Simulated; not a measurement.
## Screened interactions in MnO2 (1T sheet)

Wanted: the parameters of a Hubbard-Kanamori model for MnO2 (1T sheet).

Calculated with an electronic-structure code; non-magnetic PBEsol, then constrained RPA, plane waves, PAW.

**1. The structure**

The cell holds 3 atoms: 1 Mn and 2 O. Its edges and angles: a = 2.735 Å, b = 2.735 Å, c = 28.557 Å, α = 90.0°, β = 90.0°, γ = 120.0°. Vacuum lies along c.

The structure was relaxed with PBEsol. The structure was generated from a model, not taken from a measurement. The runs that relaxed it are not among those shown. The program's search for lower electronic states was switched off, so nothing shows that the state found is the lowest. The default PAW set here is soft_2. Its files were made with PBE. The Coulomb interaction is cut off across the vacuum.

**2. PBEsol bands and orbital weights**

This step: DFT, PBEsol, plane waves, PAW.

input.yaml reads:

```yaml
crystal:
  lattice:
    - [0.0, 1.93377724, 1.93377724]
    - [1.93377724, -1.93377724, 0.0]
    - [16.48760825, 16.48760825, -16.48760825]
  atoms:
    - { symbol: Mn, position: [0.0, 0.0, 0.3217853089] }
    - { symbol: O, position: [0.3333333333, 0.6666666667, 0.3567021927] }
    - { symbol: O, position: [0.6666666667, 0.3333333333, 0.2868684252] }
  periodic: [true, true, false]
kpoints:
  mp_grid: { grid: [9, 9, 1] }
  band_path:
    path:
      - [0.0, 0.0, 0.0]
      - [0.5, 0.0, 0.0]
      - [0.33333333, 0.33333333, 0.0]
      - [0.0, 0.0, 0.0]
    npoints: 10
hamiltonian:
  xc: pbesol
scf:
  occupations: { method: gaussian, width: 0.08 }
  n_extra_bands: 19
  max_iter: 150
  lower_state_search: "off"
output:
  eigenvalues: true
  forces: true
  stress: true
  fatbands: true
  write_density: true
  write_potential: true
  elf: true
  volumetric_format: npy
```

Command:

```
dft run input.yaml --threads 8 --pin off --max-ram 14745MiB --backend cpu --events-out ev --progress --plain --runs-dir out
```

Numbers of over 12 decimals in the logs are rounded to 6 here.

Output:

```text
scf.n_extra_bands = 19 over 14 filled bands (N_el = 27.0): the run solves 33 bands
Engine: dft, aarch64-unknown-linux-gnu
Pseudopotentials: kind: paw
Pseudopotential: Mn, paw, valence charge 15, recommended cutoff 420 eV (normal), Mn.paw
Pseudopotential: O, paw, valence charge 6, recommended cutoff 420 eV (normal), O.paw
Functional definition: PBEsol
  exchange = pbesol_x
  correlation = pbesol_c
Crystal: 3 atoms, lattice volume = 184.966 Å³
Basis set: ecut = 420 eV, 3641 PW (Γ), exchange–correlation on 40×40×384 points (8 copies of the dense FFT grid, shifted against one another)
Bands: 33, of which v1, the nominal top of the filled ones, is band 14 counted from 1 (13 counted from 0)
Symmetry: 12 space group operations
Space group: P-3m1 (ITA 164), of the structure as read, at distance tolerance 5.7e-5 Å
k-points: 12 of 81
Non-local potential: Mn, projectors of the file, l = 0: 3, l = 1: 2, l = 2: 3, l = 3: 1
Non-local potential: O, projectors of the file, l = 0: 2, l = 1: 2, l = 2: 1
PAW form: soft (Blöchl's): semilocal exchange-correlation on the pseudo side does not see the compensation charge
PAW frozen core: Mn, regenerated for the run's functional, and the local potential with it (the file was generated under x = pbe(κ = 0.804, μ = 0.219515), c = pbe(β = 0.066725))
PAW frozen core: O, regenerated for the run's functional, and the local potential with it (the file was generated under x = pbe(κ = 0.804, μ = 0.219515), c = pbe(β = 0.066725))
PAW one-centre angular grid: Mn, 590 points (default); XC on 64 Gauss nodes
PAW one-centre angular grid: O, 110 points (default); XC on 64 Gauss nodes
Initial density: superposition of atomic densities (neutral atoms: chi_scale 0, normalization atom), corrected by the library's trained network
Initial wavefunctions: pseudopotential atomic-orbital guess
Functional: x = pbesol(κ = 0.804, μ = 0.123457), c = pbesol(β = 0.046)
SCF iter   1: F=—  HF=-4989.389646 eV  |F-HF|=—  |Δ(HF+E_count)|=         —  Δρ=7.93e-3  dr2=8.89e-2  ethr=1.77e-3  ⟨swp⟩=10.2  Hψ=2831  notcnv=0  defer=98
preconditioner: auto → LDOS  [metal: Δε(μ)=0.037 eV  Ē_g=18.407 eV  σ=0.080 eV  W_gap=0.25  n_scr=16 (ndim 8)  ℏωp=11.9 eV  f_vac=0.825  D(μ)=4.70/eV (n_scr^D=18)  β→1.0]
SCF iter   2: F=—  HF=-4989.378894 eV  |F-HF|=—  |Δ(HF+E_count)|=   1.08e-2  Δρ=5.63e-3  dr2=2.82e-2  ethr=3.29e-4  ⟨swp⟩=4.6  Hψ=971  notcnv=0  defer=131
SCF iter   3: F=—  HF=-4989.371605 eV  |F-HF|=—  |Δ(HF+E_count)|=   7.29e-3  Δρ=1.54e-3  dr2=3.62e-3  ethr=1.05e-4  ⟨swp⟩=3.2  Hψ=628  notcnv=0  defer=131
SCF iter   4: F=—  HF=-4989.372200 eV  |F-HF|=—  |Δ(HF+E_count)|=   5.95e-4  Δρ=8.36e-4  dr2=5.43e-4  ethr=1.34e-5  ⟨swp⟩=2.3  Hψ=377  notcnv=0  defer=131
SCF iter   5: F=—  HF=-4989.372313 eV  |F-HF|=—  |Δ(HF+E_count)|=   1.13e-4  Δρ=2.09e-4  dr2=6.86e-5  ethr=2.01e-6  ⟨swp⟩=2.8  Hψ=496  notcnv=0  defer=131
SCF iter   6: F=—  HF=-4989.372475 eV  |F-HF|=—  |Δ(HF+E_count)|=   1.62e-4  Δρ=3.93e-5  dr2=2.17e-6  ethr=2.54e-7  ⟨swp⟩=2.8  Hψ=626  notcnv=0  defer=131
SCF iter   7: F=-4989.372485 eV  HF=-4989.372485 eV  |F-HF|=4.00e-7  |Δ(HF+E_count)|=   9.30e-6  Δρ=8.39e-6  dr2=8.32e-8  ethr=3.70e-10  ⟨swp⟩=31.3  Hψ=5563  notcnv=0
SCF 1 converged in 7 iterations: F = -4989.372485 eV  dr2 = 8.32e-8
  greatest PAW one-centre occupation: 1.000 electrons in one spin orbital (limit 2), on the Mn atom at site 0 (counted from 0), in its partial waves of l = 0
NSCF: frozen V_eff on 31 k-points
WARN: The output density's exchange-correlation potential varies sharply where the density is thin. Do not read a vacuum level from v_tot or v_xc, or from such a field of the output density. On a cell that repeats whose density bears no net charge and no dipole along the vacuum's axis use v_es (v_loc + v_h of the components); under efield.dipole_correction with no amplitude use v_es + v_field, which holds any externa [...]
SCF converged after 7 iterations
Free energy (F): -4989.372485 eV
Harris-Foulkes:  -4989.372485 eV  (|F-HF|=4.00e-7)
Internal energy: -4989.357178 eV  (E = F + TS)
E sigma→0 (E₀):  -4989.364832 eV
Entropy (-TS):   -0.015307 eV (-5.102 meV/atom)
Fermi energy:    -7.003671 eV
--- Per-component energies (eV) ---
  E_band       = -775.101488
  E_kinetic    = 653.130185
  E_local      = -65959.980943  (includes V_loc(G=0)·N_el)
  E_nonlocal   = 332.905828
  E_hartree    = 32444.073126
  E_xc         = -259.024159
  E_vxc        = -332.675521  (∫ρ·V_xc dr)
  E_paw        = -1567.519544  (= ΣΔE_a)
  E_vpaw       = -356.615424  (= ΣTr[D̂ρ^β])
  E_aug_tail   = 0.004726  (compensation charges beyond the density's cutoff)
  E_ewald      = 29366.813375
  E_core_change = 0.240226  (= ΣΔE_core)
  E_smearing   = -0.015307  (= −TS)
  E_closure    = 0.000000  (closes the sum)
  Σ components = -4989.372485   (vs F -4989.372485, Δ=0.00e0)
--- Forces (eV/Å), atoms counted from 1 ---
  atom   1  Mn    -0.00000000     0.00000000     0.00000000
  atom   2  O      0.00247803     0.00247803    -0.00247803
  atom   3  O     -0.00247803    -0.00247803     0.00247803
  max |Σ_I F_I| component: 3.69e-17 eV/Å
--- 2D stress c σ (N/m, compression-positive) ---
        0.015403      -0.007702       0.007702
       -0.007702       0.015403       0.007702
        0.007702       0.007702       0.015403
  P = ½ c Tr σ = 0.0231 N/m
--- Band table (eV; the first three rows and the last of 12) ---
  k-point 0: bands = [... 10 lower, -8.8869, -8.8869, -8.0734, -8.0734, -6.3048, -3.6694, -3.6694, -0.5260 (-0.5269°), ... 15 higher]
  k-point 1: bands = [... 10 lower, -9.4586, -9.3342, -7.7260, -7.5435, -6.2846, -4.0342, -3.7470, -0.1472 (-0.1484°), ... 15 higher]
  k-point 2: bands = [... 10 lower, -10.1054, -9.0262, -7.5604, -7.0479, -6.3136, -4.5228, -3.8530, 0.8792 (0.8776°), ... 15 higher]
  k-point 11: bands = [... 10 lower, -11.0114, -10.6855, -7.5603, -6.6453, -6.6453, -4.1429, -4.1429, 6.9955 (6.9955°), ... 15 higher]
  ° read free of the cell's end (the report's vacuum.weakly_bound_levels)
```

Elapsed: 2.2 s, on 8 threads of Arm Neoverse V2, shared host; peak memory 0.57 GiB.

The column dr2 measures how far the density is from self-consistency, as an energy; F and HF (Harris–Foulkes) agree once it is small.

The electronic bands at the labelled points (eV, zero at the Fermi level):

```tsv
point	band 11	band 12	band 13	band 14	band 15	band 16	band 17	band 18
Γ	-1.88	-1.88	-1.07	-1.07	0.70	3.33	3.33	6.48
halfway	-3.21	-2.06	-0.55	0.01	0.66	2.46	3.15	8.22
M	-3.22	-2.94	-0.78	-0.20	0.35	3.10	3.33	11.31
halfway	-4.03	-3.14	-0.52	0.01	0.37	2.98	3.04	12.31
K	-4.01	-3.68	-0.56	0.36	0.36	2.86	2.86	14.00
halfway	-3.96	-2.10	-0.36	0.15	0.53	2.67	2.80	8.79
Γ	-1.88	-1.88	-1.07	-1.07	0.70	3.33	3.33	6.48
```

Of the projections kept (Mn 3d, O 2p), the largest for each band there; the rest of the weight can lie on other orbitals:

```tsv
point	band 11	band 12	band 13	band 14	band 15	band 16	band 17	band 18
Γ	O 2p 0.99	O 2p 0.99	Mn 3d 0.99	Mn 3d 0.99	Mn 3d 0.64	O 2p 0.51	O 2p 0.51	O 2p 0.01
M	O 2p 0.98	O 2p 0.97	Mn 3d 0.80	Mn 3d 1.00	Mn 3d 0.80	Mn 3d 0.56	Mn 3d 0.52	O 2p 0.01
K	O 2p 0.64	O 2p 0.98	Mn 3d 0.96	Mn 3d 0.72	Mn 3d 0.72	Mn 3d 0.58	Mn 3d 0.58	-
Γ	O 2p 0.99	O 2p 0.99	Mn 3d 0.99	Mn 3d 0.99	Mn 3d 0.64	O 2p 0.51	O 2p 0.51	O 2p 0.01
```

Valence density in the ca plane at fractional y = 0.333, with atoms of O within 0.2 Å of it. It is the smooth field of the valence electrons, not physical close to the nuclei.

Ten steps, logarithmic in the rise over the least value, from '0' (0.0 e/Å³) to '9' (6.6 e/Å³), each cell a mean:
```
00000000000000000024676443321000000000000000
00000000000000000136997532210000000000000000
00000000000000000137998532110000000000000000
00000000000000000136897532211000000000000000
00000000000000000013565444432000000000000000
00000000000000000002344555542100000000000000
00000000000000000001234665543100000000000000
00000000000000000012344555542100000000000000
```
Columns run along c (16.0 Å, from fractional 0.02 to 0.58 of the cell), rows up along a (2.7 Å). Atoms in or near the plane, at fractional coordinates: O at (0.29, 0.67).

ELF in the ca plane at fractional y = 0.333, with atoms of O within 0.2 Å of it. It is the smooth field of the valence electrons, not physical close to the nuclei.

Ten even steps from '0' (0.00) to '9' (0.86), each cell a mean:
```
00000000000000000258986211221000000000000000
00000000000000001489878510000000000000000000
00000000000000001589748620000000000000000000
00000000000000001479988511100000000000000000
00000000000000000147885212442100000000000000
00000000000000000012331213675200000000000000
00000000000000000000111224786310000000000000
00000000000000000013442213664200000000000000
```
Columns run along c (16.0 Å, from fractional 0.02 to 0.58 of the cell), rows up along a (2.7 Å). Atoms in or near the plane, at fractional coordinates: O at (0.29, 0.67).

**3. Constrained RPA: Mn t2g, bands v2 to c1, 6×6×1 mesh, medium accuracy**

Constrained RPA screens the interaction with every transition except those inside the target bands, which a later many-body model would treat itself.

This step: constrained RPA on PBEsol, plane waves, PAW.

input.yaml, the sections that differ from step 2:

```yaml
kpoints:
  mp_grid: { grid: [9, 9, 1] }
output:
  crpa:
    kmesh: [6, 6, 1]
    target_bands: [v2, c1]
    projections: [{ species: Mn, l: d, shell: 3, orbitals: [dxz, dyz, dxy] }]
  local_orbitals:
    kmesh: [12, 12, 1]
    orbitals: [{ species: Mn, l: d, shell: 3, orbitals: [dxz, dyz, dxy] }]
    window: { bands: [v2, c1] }
    seedname: lo
# crystal, hamiltonian, scf: as in step 2
```

Output:

```text
[...]
Crystal: 3 atoms, lattice volume = 184.966 Å³
Basis set: ecut = 420 eV, 3641 PW (Γ)
Bands: 33, of which v1, the nominal top of the filled ones, is band 14 counted from 1 (13 counted from 0)
Symmetry: 12 space group operations
[...]
k-points: 12 of 81
[...]
SCF iter   1: F=—  HF=-4989.389729 eV  |F-HF|=—  |Δ(HF+E_count)|=         —  Δρ=7.93e-3  dr2=8.89e-2  ethr=1.77e-3  ⟨swp⟩=10.2  Hψ=2831  notcnv=0  defer=99
[...]
SCF iter   7: F=-4989.372558 eV  HF=-4989.372558 eV  |F-HF|=1.51e-7  |Δ(HF+E_count)|=   1.21e-5  Δρ=8.87e-6  dr2=9.12e-8  ethr=3.70e-10  ⟨swp⟩=20.3  Hψ=4088  notcnv=0
SCF 1 converged in 7 iterations: F = -4989.372558 eV  dr2 = 9.12e-8
[...]
NSCF: frozen V_eff on 22 k-points
[...]
cRPA screening: q 1/36
cRPA screening: q 2/36
cRPA screening: q 8/36 (q-point 3)
cRPA screening: q 14/36 (q-point 4)
cRPA screening: q 17/36 (q-point 8)
cRPA screening: q 23/36 (q-point 9)
cRPA screening: q 35/36 (q-point 15)
SCF converged after 7 iterations
Free energy (F): -4989.372558 eV
[...]
Internal energy: -4989.357251 eV  (E = F + TS)
E sigma→0 (E₀):  -4989.364905 eV
Entropy (-TS):   -0.015307 eV (-5.102 meV/atom)
Fermi energy:    -7.003579 eV
[...]
--- Band table (eV; the first three rows and the last of 12) ---
  k-point 0: bands = [... 10 lower, -8.8868, -8.8868, -8.0733, -8.0733, -6.3047, -3.6693, -3.6693, -0.5306, ... 15 higher]
  k-point 1: bands = [... 10 lower, -9.4585, -9.3341, -7.7259, -7.5434, -6.2845, -4.0341, -3.7469, -0.1530, ... 15 higher]
  k-point 2: bands = [... 10 lower, -10.1053, -9.0262, -7.5603, -7.0478, -6.3136, -4.5227, -3.8529, 0.8722, ... 15 higher]
  k-point 11: bands = [... 10 lower, -11.0113, -10.6854, -7.5602, -6.6452, -6.6452, -4.1428, -4.1428, 6.9968, ... 15 higher]
  the weakly bound empty levels are not read free of the cell's end (no_gap_told)
--- cRPA (band scheme, projected local orbitals): target bands 13..15 (1-based), 3 Wannier function(s), 6×6×1 mesh, 30 bands' worth read of 35 solved, ecut_chi 136.0 eV, v(q+G=0) probe_charge, pair densities all_electron ---
  bands read: the sum over 30 bands ends inside a degenerate multiplet in 2 slots, whose members it reads at an even weight; the widest, k=14: bands 30 to 31 (counted from 1) at 1/2 each
  χ-basis size per q: N_G = 646..709
  window electrons = 3.0000, filled by tetrahedron_uncorrected; constrained ε̄⁻¹(q = 0, 0) head = 0.668369; min gauge Gram eig = 0.5981
  Kanamori averages over each shell's own Wannier functions (sites counted from 0, functions from 1):
    Site 0, 3D, 3 of 5 d orbitals (Wannier functions 1, 2, 3; wannier90's mr 2, 3, 5):
      screened: U = 4.0446 eV, U' = 3.1462 eV, J = 0.4265 eV
      screened, to within: U = 1.0e-2 eV, U' = 1.0e-2 eV, J = 9.4e-4 eV
      bare: V = 17.3394 eV, V' = 16.0677 eV, J = 0.5893 eV
  Hermiticity witness max|P − P†| over intra, direct and exchange elements: 8.88e-15 eV (screened), 6.25e-17 eV (bare)
  Reality witness max|Im| over intra, direct and exchange elements: 8.04e-17 eV (screened), 8.22e-17 eV (bare)
```

Elapsed: 26 s, on 8 threads; peak memory 1.9 GiB.

Numbers from this step:

```yaml
u: 4.045 eV
u_prime_inter_orbital: 3.146 eV
j: 0.4265 eV
bare_v: 17.34 eV
bare_j: 0.5893 eV
stated_bound_on_u: 0.009902 eV
u_over_bare_v: 0.2333
electrons_in_the_window: 3.000
head_of_the_constrained_inverse_dielectric_matrix: 0.6684
least_eigenvalue_of_the_projection_s_overlap: 0.5981
target_functions: 3
bands_in_the_sums: 30
r_m_s_miss_of_the_model_bands: 0.003680 eV
width_of_the_target_bands: 1.792 eV
weight_of_the_projected_orbitals_in_the_window: 0.7869
```

On the Mn t2g shell, screening brings the on-site interaction from 17.3 eV down to U = 4.04 eV.

Kanamori averages over each shell's functions. Crpa shells, by row:

```tsv
site	element	shell	orbitals	U (eV)	U' (eV)	J (eV)	bare V (eV)	bare V' (eV)	bare J (eV)	bound on U (eV)
1	Mn	3D	3	4.045	3.146	0.4265	17.34	16.07	0.5893	0.009902
```

Density-density elements U_iijj, eV. U matrix, by row:

```tsv
orbital	Mn1 dxz	Mn1 dyz	Mn1 dxy
Mn1 dxz	4.045	3.146	3.146
Mn1 dyz	3.146	4.045	3.146
Mn1 dxy	3.146	3.146	4.045
```

Exchange elements U_ijji, eV. J matrix, by row:

```tsv
orbital	Mn1 dxz	Mn1 dyz	Mn1 dxy
Mn1 dxz	-	0.427	0.427
Mn1 dyz	0.427	-	0.427
Mn1 dxy	0.427	0.427	-
```

Projected local orbitals of the target window. Electronic bands along the path, in eV, zero at the Fermi level; # counts the bands kept:

```tsv
point	#1	#2	#3
Γ	-1.07	-1.07	0.70
halfway	-0.55	0.01	0.66
M	-0.78	-0.20	0.35
halfway	-0.52	0.01	0.37
K	-0.56	0.36	0.36
halfway	-0.36	0.15	0.53
Γ	-1.07	-1.07	0.70
```

The same for Kohn-Sham, solved directly:

```tsv
point	#1	#2	#3
Γ	-1.07	-1.07	0.70
M	-0.78	-0.20	0.35
K	-0.56	0.36	0.36
Γ	-1.07	-1.07	0.70
```

The first set of electronic bands as a text plot (rows in eV):

```
    0.7 |***********                                  ***********
    0.6 |           **
    0.5 |                                           **
    0.5 |             **                     **
    0.4 |               *********************  ***
    0.3 |                               *         **
    0.2 |                             **   **
    0.2 |                            *              **
    0.1 |                           *        *****
    0.0 |         ******           *                  ***
   -0.1 |               **        *
   -0.1 |       **        **   ***
   -0.2 |                   ***
   -0.3 |     **                               *****     **
   -0.4 |                                    **     **
   -0.4 |                                             ***
   -0.5 |                          *****   **            **
   -0.6 |   **  ********          *     ***                **
   -0.7 |     **        **      **                         **
   -0.7 |   **            **  **
   -0.8 |                   **
   -0.9 | **                                                 ***
   -1.0 | **
   -1.0 |*                                                      *
         Γ                   M           K                      Γ
```

Onsite levels, by row:

```tsv
orbital	level less Fermi level (eV)
Mn1 dxz	-0.0189
Mn1 dyz	-0.0189
Mn1 dxy	-0.0189
```

Largest distinct elements between sites. Hoppings, by row:

```tsv
from	to	cell	distance (Å)	t (eV)
Mn1 dyz	Mn1 dxy	-1 -1 0	2.735	-0.1669
Mn1 dxz	Mn1 dxz	1 1 0	2.735	-0.1189
Mn1 dyz	Mn1 dyz	-2 0 0	5.47	-0.1056
Mn1 dxy	Mn1 dxy	1 0 0	2.735	0.0464
Mn1 dyz	Mn1 dxy	0 -1 0	2.735	-0.0418
Mn1 dyz	Mn1 dxz	-2 -1 0	4.737	-0.0287
Mn1 dxy	Mn1 dxy	0 3 0	8.204	-0.0144
Mn1 dxy	Mn1 dxz	-3 -2 0	7.236	-0.0144
Mn1 dxy	Mn1 dxy	1 2 0	4.737	-0.0108
Mn1 dxy	Mn1 dxz	0 -2 0	5.47	-0.0095
Mn1 dyz	Mn1 dyz	-4 0 0	10.94	-0.0081
Mn1 dxz	Mn1 dyz	0 -2 0	5.47	-0.006
```

[end of part 1 of 3]

[Paths, hosts, dates, memory and timing lines, banners, echoed tables and standing remarks are left out of the program output.]

[Logs are printed without paths, hosts, clocks, repeated set-up lines and the standing remarks that a program may print on its own settings, such as how far it seeks lower states.]

[Runs of the session that timed out or met a known fault of the program may be left out.]

[Hosts, paths, dates, database ids (printed as entryN), source tags and the programs' standing remarks are cut or masked in the printed files.]
